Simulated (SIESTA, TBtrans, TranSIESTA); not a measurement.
# Green-function transport: 3 Ge atoms in a Mo chain (relaxed at zero bias, lead layers held), part 3 of 3

How does 3 Ge atoms in a Mo chain (relaxed at zero bias, lead layers held) carry current as the voltage rises? The current runs along the third cell vector; the first and last atoms are layers of the leads.

SIESTA 5.4.2, TranSIESTA 5.4.2 and TBtrans 5.4.2; PBE, numerical atomic orbitals (SZP), PseudoDojo norm-conserving files converted to PSML; Green functions with half-infinite leads (the session's first sound run).

So far, transmission at the Fermi level: step 5 (transmission at zero bias) 2.00; step 11 (bias 0.75 V) 1.90; step 12 (bias 1 V) 1.80; step 13 (bias 1.25 V) 1.68; step 14 (bias 1.5 V) 1.56.

### 16. Self-consistent junction under bias, case bias reversed, bias -0.25 V

This step: PBE, numerical atomic orbitals (SZP), PseudoDojo norm-conserving files converted to PSML; open system by non-equilibrium Green functions (TranSIESTA 5.4.2).

The bias is reversed, starting again from a zero-bias density: -0.25 V.

DEV.fdf reads:

```
SystemLabel DEV
NumberOfAtoms 15
NumberOfSpecies 2
%block ChemicalSpeciesLabel
  1 42 Mo
  2 32 Ge
%endblock ChemicalSpeciesLabel
LatticeConstant 1.0 Ang
%block LatticeVectors
  9.000000 0.000000 0.000000
  0.000000 9.000000 0.000000
  0.000000 0.000000 34.023000
%endblock LatticeVectors
AtomicCoordinatesFormat Ang
%block AtomicCoordinatesAndAtomicSpecies
  4.500000 4.500000 1.125000 1
  4.500000 4.500000 3.375000 1
  4.500000 4.500000 5.625000 1
  4.500000 4.500000 7.875000 1
  4.500000 4.500000 10.345305 1
  4.500000 4.500000 12.333654 1
  4.500000 4.500000 14.793521 2
  4.500000 4.500000 17.011525 2
  4.500000 4.500000 19.229517 2
  4.500000 4.500000 21.689342 1
  4.500000 4.500000 23.677713 1
  4.500000 4.500000 26.148000 1
  4.500000 4.500000 28.398000 1
  4.500000 4.500000 30.648000 1
  4.500000 4.500000 32.898000 1
%endblock AtomicCoordinatesAndAtomicSpecies
XC.Functional GGA
XC.Authors PBE
PAO.BasisSize SZP
PAO.EnergyShift 0.01 Ry
PAO.SplitNorm 0.15
Mesh.Cutoff 300 Ry
ElectronicTemperature 300 K
Spin non-polarized
MaxSCFIterations 120
SCF.MustConverge true
SCF.DM.Tolerance 0.002
SCF.H.Tolerance 0.03 eV
TS.SCF.DM.Tolerance 0.0001
TS.SCF.H.Tolerance 3.675e-04 Ry
SCF.Mixer.Method Pulay
SCF.Mixer.Weight 0.1
SCF.Mixer.History 4
WriteMullikenPop 1
%block kgrid.MonkhorstPack
  1 0 0 0.0
  0 1 0 0.0
  0 0 5 0.0
%endblock kgrid.MonkhorstPack
%block TS.Elecs
  Left
  Right
%endblock TS.Elecs
%block TS.Elec.Left
  HS ELEC.TSHS
  DM-init bulk
  chemical-potential Left
  semi-inf-direction -A3
  electrode-position 1
  bulk true
  Eta 0.0001 eV
  Out-of-core true
  tbt.Out-of-core false
%endblock TS.Elec.Left
%block TS.Elec.Right
  HS ELEC.TSHS
  DM-init bulk
  chemical-potential Right
  semi-inf-direction +A3
  electrode-position end -1
  bulk true
  Eta 0.0001 eV
  Out-of-core true
  tbt.Out-of-core false
%endblock TS.Elec.Right
%block TS.ChemPots
  Left
  Right
%endblock TS.ChemPots
%block TS.ChemPot.Left
  mu V/2
  contour.eq
    begin
      C-Left
      T-Left
    end
%endblock TS.ChemPot.Left
%block TS.Contour.C-Left
  part circle
  from -80.0 eV + V/2 to -10 kT + V/2
  points 40
  method g-legendre
%endblock TS.Contour.C-Left
%block TS.Contour.T-Left
  part tail
  from prev to inf
  points 10
  method g-fermi
%endblock TS.Contour.T-Left
%block TS.ChemPot.Right
  mu -V/2
  contour.eq
    begin
      C-Right
      T-Right
    end
%endblock TS.ChemPot.Right
%block TS.Contour.C-Right
  part circle
  from -80.0 eV - V/2 to -10 kT - V/2
  points 40
  method g-legendre
%endblock TS.Contour.C-Right
%block TS.Contour.T-Right
  part tail
  from prev to inf
  points 10
  method g-fermi
%endblock TS.Contour.T-Right
TS.Elecs.Neglect.Principal true
TS.Contours.Eq.Pole 2.5 eV
%block TS.Contours.nEq
  neq
%endblock TS.Contours.nEq
%block TS.Contour.nEq.neq
  part line
  from -|V|/2 - 5 kT to |V|/2 + 5 kT
  delta 0.02 eV
  method mid-rule
%endblock TS.Contour.nEq.neq
SaveElectrostaticPotential true
DM.UseSaveDM true
SolutionMethod transiesta
TS.Voltage -0.25 eV
TS.SCF.dQ.Converge false
TS.Contours.nEq.Eta 0.005 eV
```

Launch:

```console
$ OMP_NUM_THREADS=1 mpirun -n 4 siesta DEV.fdf > reverse.scf-0.25.out
```

Run time: 26 s. Hardware: 4 MPI ranks of Arm Neoverse V1, shared host; peak memory 1.2 GiB.

Electrostatic, mean over the points within 1.5 Å of the atoms' projections. The potential energy less that at 0 V, bias -0.25 V by z:

z (Å), potential energy less that at 0 V, bias -0.25 V (eV) and a bar from the least value:
```
        0     -0.125 ###
        1     -0.123 ###
        2     -0.120 ####
        3     -0.118 ####
        4     -0.116 ####
        5     -0.115 ####
        6     -0.117 ####
        7     -0.125 ###
        8     -0.125 ###
        9     -0.159 
       10     -0.106 #####
       11     -0.055 ##########
       12     -0.089 #######
       13     -0.053 ##########
       14     -0.010 ##############
       15      0.016 #################
       16      0.015 #################
       17      0.003 ################
       18     -0.003 ###############
       19     -0.001 ###############
       20      0.008 ################
       21      0.041 ###################
       22      0.099 #########################
       23      0.071 ######################
       24      0.107 #########################
       25      0.154 ##############################
       26      0.124 ###########################
       27      0.126 ###########################
       28      0.119 ###########################
       29      0.117 ##########################
       30      0.118 ##########################
       31      0.119 ###########################
       32      0.121 ###########################
       33      0.123 ###########################
```

The open region is not held to a fixed charge; it ends 0.28 electron under neutrality, which is much: levels can be shifted.

### 17. Transmission and current under bias, case bias reversed, bias -0.25 V

This step: PBE, numerical atomic orbitals (SZP), PseudoDojo norm-conserving files converted to PSML; open system by non-equilibrium Green functions (TBtrans 5.4.2).

TBT.fdf reads:

```
TS.Voltage -0.25 eV
%block TBT.k
  1 0 0 0.0
  0 1 0 0.0
  0 0 1 0.0
%endblock TBT.k
%block TBT.Contour.line
  from -2.0125 eV to 2.0125 eV
  delta 0.025 eV
  method mid-rule
%endblock TBT.Contour.line
TBT.T.Bulk true
TBT.DOS.Gf true
TBT.T.Eig 3
TBT.Elecs.Eta 0.0001 eV
TBT.DOS.A true
TBT.Current.Orb true
%include DEV.fdf
```

Launch:

```console
$ OMP_NUM_THREADS=1 mpirun -n 4 tbtrans TBT.fdf > reverse.tbt-0.25.out
```

The job ended after 1.4 s (4 MPI ranks; peak memory 0.23 GiB).

One spin; bias -0.25 V. The transmission by energy, zero at the mean Fermi level:

energy (eV), transmission and a bar:
```
   -2.000       0.02 
   -1.800       0.06 
   -1.600       0.12 #
   -1.400       0.30 ###
   -1.200       2.06 #######################
   -1.000       0.76 ########
   -0.800       0.51 ######
   -0.600       0.54 ######
   -0.400       0.77 #########
   -0.200       1.29 ##############
    0.000       1.99 ######################
    0.100       2.13 ########################
    0.200       2.03 #######################
    0.400       1.65 ##################
    0.600       1.63 ##################
    0.800       1.60 ##################
    1.000       1.17 #############
    1.200       0.99 ###########
    1.400       1.11 ############
    1.600       1.36 ###############
    1.800       2.67 ##############################
    2.000       0.86 ##########
```

The current is -37.3 μA for both spins, so I/V is 1.92 G0. TBtrans prints one spin, half of that. By hand: Landauer's sum over the window from -0.125 to 0.125 eV: T at five even points is 1.57, 1.80, 1.99, 2.11, 2.12, Simpson's rule gives a mean of 1.94, and I ≈ 77.48 µS × 1.94 × -0.25 V = -37.6 μA, with sharp Fermi edges.

### 18. Transmission and current under bias, case bias reversed, bias -0.5 V

The self-consistent run for this step, of the same form as before, is left out; it ended after 23 cycles with 0.28 electron out of balance.

TBT.fdf: that of step 17 with these lines changed.

```diff
@@ -1,2 +1,2 @@
-TS.Voltage -0.25 eV
+TS.Voltage -0.5 eV
 %block TBT.k
```

Launch:

```console
$ OMP_NUM_THREADS=1 mpirun -n 4 tbtrans TBT.fdf > reverse.tbt-0.5.out
```

Run time: 1.4 s. Hardware: 4 MPI ranks; peak memory 0.24 GiB.

One spin; bias -0.5 V. Table of transmission by energy, zero at the mean Fermi level:

| energy (eV) | transmission |
| --- | --- |
| -2.000 | 0.00408 |
| -1.900 | 0.0238 |
| -1.800 | 0.0500 |
| -1.700 | 0.0715 |
| -1.600 | 0.0929 |
| -1.500 | 0.134 |
| -1.400 | 0.246 |
| -1.300 | 0.679 |
| -1.200 | 1.96 |
| -1.175 | 2.07 |
| -1.100 | 1.43 |
| -1.000 | 0.811 |
| -0.900 | 0.593 |
| -0.800 | 0.517 |
| -0.700 | 0.508 |
| -0.600 | 0.544 |
| -0.500 | 0.624 |
| -0.400 | 0.758 |
| -0.300 | 0.962 |
| -0.200 | 1.25 |
| -0.100 | 1.61 |
| 0.000 | 1.96 |
| 0.100 | 2.13 |
| 0.125 | 2.13 |
| 0.200 | 2.06 |
| 0.300 | 1.87 |
| 0.400 | 1.68 |
| 0.500 | 1.61 |
| 0.600 | 1.64 |
| 0.700 | 1.69 |
| 0.800 | 1.58 |
| 0.900 | 1.35 |
| 1.000 | 1.14 |
| 1.100 | 1.01 |
| 1.200 | 0.956 |
| 1.300 | 0.974 |
| 1.400 | 1.06 |
| 1.500 | 1.19 |
| 1.600 | 1.31 |
| 1.700 | 1.47 |
| 1.800 | 2.09 |
| 1.900 | 0.991 |
| 2.000 | 0.860 |

The current is -69.3 μA for both spins, so I/V is 1.79 G0. TBtrans prints one spin, half of that.

### 19. The open system under bias, case bias reversed, bias -0.75 V

This step: PBE, numerical atomic orbitals (SZP), PseudoDojo norm-conserving files converted to PSML; open system by non-equilibrium Green functions (TranSIESTA 5.4.2).

The bias moves on to -0.75 V from the last converged density.

DEV.fdf: that of step 16 with these lines changed.

```diff
@@ -138,3 +138,3 @@
 SolutionMethod transiesta
-TS.Voltage -0.25 eV
+TS.Voltage -0.75 eV
 TS.SCF.dQ.Converge false
```

Launch:

```console
$ OMP_NUM_THREADS=1 mpirun -n 4 siesta DEV.fdf > reverse.scf-0.75.out
```

Elapsed: 31 s, on 4 MPI ranks; peak memory 1.2 GiB.

The potential energy less that at 0 V, bias -0.75 V oscillates, so the rows of the table below give means over windows of 2 Å about each position, cut where the curve ends. Its maxima inside the range that stand out by 2 % of the span (Å: eV): 5.0: -0.346, 11.2: -0.131, 15.4: 0.110, 19.4: 0.0276, 21.8: 0.343, 25.0: 0.434. Its minima: 9.2: -0.496, 12.3: -0.299, 18.4: 0.00190, 20.2: 0.00411, 23.2: 0.242, 29.0: 0.352.

Electrostatic, mean over the points within 1.5 Å of the atoms' projections. Table of potential energy less that at 0 V, bias -0.75 V by z; means over each step:

z (Å), potential energy less that at 0 V, bias -0.75 V (eV) and a bar from the least value:
```
        0     -0.372 #
        2     -0.361 ##
        4     -0.349 ##
        6     -0.353 ##
        8     -0.407 
       10     -0.329 ###
       12     -0.211 #######
       14     -0.018 ###############
       16      0.065 ##################
       18      0.017 ################
       20      0.027 ################
       22      0.275 ##########################
       24      0.327 ############################
       26      0.384 ##############################
       28      0.357 #############################
       30      0.354 #############################
       32      0.364 #############################
```

The open region is not held to a fixed charge; it ends 0.28 electron under neutrality, which is much: levels can be shifted. The potential overshoots the leads' levels inside the junction.

### 20. Transmission and current under bias, case bias reversed, bias -0.75 V

This step: PBE, numerical atomic orbitals (SZP), PseudoDojo norm-conserving files converted to PSML; open system by non-equilibrium Green functions (TBtrans 5.4.2).

TBT.fdf: that of step 18 with these lines changed.

```diff
@@ -1,2 +1,2 @@
-TS.Voltage -0.5 eV
+TS.Voltage -0.75 eV
 %block TBT.k
```

Launch:

```console
$ OMP_NUM_THREADS=1 mpirun -n 4 tbtrans TBT.fdf > reverse.tbt-0.75.out
```

The job ended after 1.4 s (4 MPI ranks; peak memory 0.24 GiB).

One spin; bias -0.75 V. Table of transmission by energy, zero at the mean Fermi level:

energy (eV), transmission and a bar:
```
   -2.000       0.05 #
   -1.900       0.01 
   -1.800       0.03 
   -1.700       0.05 #
   -1.600       0.07 #
   -1.500       0.11 #
   -1.400       0.20 ###
   -1.300       0.53 #######
   -1.200       1.72 ########################
   -1.150       2.05 #############################
   -1.100       1.64 #######################
   -1.000       0.90 #############
   -0.900       0.63 #########
   -0.800       0.54 #######
   -0.700       0.52 #######
   -0.600       0.54 ########
   -0.500       0.61 #########
   -0.400       0.74 ##########
   -0.300       0.92 #############
   -0.200       1.19 #################
   -0.100       1.54 ######################
    0.000       1.90 ###########################
    0.100       2.11 ##############################
    0.150       2.13 ##############################
    0.200       2.10 #############################
    0.300       1.92 ###########################
    0.400       1.74 ########################
    0.500       1.64 #######################
    0.600       1.66 #######################
    0.700       1.68 ########################
    0.800       1.54 ######################
    0.900       1.30 ##################
    1.000       1.09 ###############
    1.100       0.96 #############
    1.200       0.90 #############
    1.300       0.91 #############
    1.400       0.98 ##############
    1.500       1.10 ###############
    1.600       1.21 #################
    1.700       1.30 ##################
    1.750       1.34 ###################
    1.800       0.98 ##############
    1.900       0.93 #############
    2.000       0.88 ############
```

The current is -95.2 μA for both spins, so I/V is 1.64 G0. TBtrans prints one spin, half of that. It rests on the potential of the step before, which overshoots the leads' levels, so it shares that doubt.

### 21. The series together

The runs compared:

| bias (V) | current (A, both spins) |
| --- | --- |
| -0.75 | -9.52e-5 |
| -0.5 | -6.93e-5 |
| -0.25 | -3.73e-5 |
| 0.25 | 3.73e-5 |
| 0.5 | 6.93e-5 |
| 0.75 | 9.52e-5 |
| 1 | 1.17e-4 |
| 1.25 | 1.36e-4 |
| 1.5 | 1.54e-4 |

The runs together. Transmission against energy, zero at the mean Fermi level:

| energy (eV) | -0.75 | -0.25 = 0.25 | 0.75 | 1 | 1.5 |
| --- | --- | --- | --- | --- | --- |
| -2.0000 | 0.0451 | 0.0173 | 0.0449 | 0.812 | 0.450 |
| -1.7500 | 0.0386 | 0.0695 | 0.0386 | 0.0147 | 0.226 |
| -1.5000 | 0.106 | 0.163 | 0.107 | 0.0812 | 0.0389 |
| -1.2500 | 0.983 | 1.46 | 0.985 | 0.721 | 0.429 |
| -1.1500 | 2.05 | 1.81 | 2.05 | 1.99 | 1.50 |
| -1.1250 | 1.89 | 1.54 | 1.89 | 2.03 | 1.84 |
| -1.0000 | 0.899 | 0.757 | 0.899 | 1.03 | 1.26 |
| -0.7500 | 0.518 | 0.498 | 0.519 | 0.533 | 0.551 |
| -0.5000 | 0.614 | 0.629 | 0.614 | 0.599 | 0.557 |
| -0.2500 | 1.05 | 1.13 | 1.05 | 0.985 | 0.847 |
| 0.0000 | 1.90 | 1.99 | 1.90 | 1.80 | 1.56 |
| 0.1000 | 2.11 | 2.13 | 2.11 | 2.08 | 1.92 |
| 0.1500 | 2.13 | 2.10 | 2.13 | 2.13 | 2.06 |
| 0.1750 | 2.12 | 2.07 | 2.12 | 2.14 | 2.11 |
| 0.2500 | 2.02 | 1.93 | 2.02 | 2.08 | 2.16 |
| 0.5000 | 1.64 | 1.58 | 1.64 | 1.69 | 1.78 |
| 0.7500 | 1.63 | 1.67 | 1.63 | 1.59 | 1.49 |
| 1.0000 | 1.09 | 1.17 | 1.09 | 1.03 | 0.886 |
| 1.2500 | 0.899 | 0.990 | 0.900 | 0.827 | 0.652 |
| 1.5000 | 1.10 | 1.24 | 1.10 | 0.975 | 0.649 |
| 1.7500 | 1.34 | 1.94 | 1.34 | 0.998 | 0.895 |
| 1.8000 | 0.983 | 2.67 | 0.983 | 0.999 | 0.935 |
| 2.0000 | 0.882 | 0.860 | 0.883 | 0.915 | 0.981 |

### 22. Current against voltage, case bias reversed

This step: PBE, numerical atomic orbitals (SZP), PseudoDojo norm-conserving files converted to PSML; open system by non-equilibrium Green functions (SIESTA post-processed).

The current through one cell, both spins by bias:

| bias (V) | self-consistent (μA) | from the zero-bias transmission (μA) |
| --- | --- | --- |
| 0.000 | 0 | 0 |
| -0.250 | -37.3 | -37.4 |
| -0.500 | -69.3 | -70.1 |
| -0.750 | -95.2 | -97.0 |

### 23. What came out

| Item | Value |
| --- | --- |
| conductance, first run | 1.98 G₀ |
| largest force component left on a free atom in the relaxation shown, at its settings | 0.00812 eV/Å |
| current at 1.5 V, first run | 154 μA |
| current at -0.75 V, bias reversed | -95.2 μA |

The junction conducts 1.98 G0 at zero bias and carries 154 μA at 1.5 V. At ±0.75 V the two polarities carry the same current, as the symmetry of the junction demands. The junction passes 33 % of what the lead's channels allow. At 1.5 V the self-consistent current is 0.95 times what the zero-bias transmission gives. Under bias the potential overshoots the leads' levels inside the junction. The open region's charge is off by over 0.1 electron in 6 of the runs shown, so levels there can be shifted. No spin polarisation was allowed, although thin structures of Mo can carry moments. The leads are evenly spaced chains of single atoms, an idealisation: real ones can dimerise or buckle, and some carry moments. Of the session's 32 records, 12 are not shown: repeated electrode runs and relaxations, cycles of the same form as earlier ones, some side tests of settings, or summaries that rest on unsound runs.

[Logs are printed without paths, hosts, clocks, repeated set-up lines and the standing remarks that a program may print on its own settings, such as how far it seeks lower states.]

[Hosts, paths, dates, database ids (printed as entryN), source tags and the programs' standing remarks are cut or masked in the printed files.]
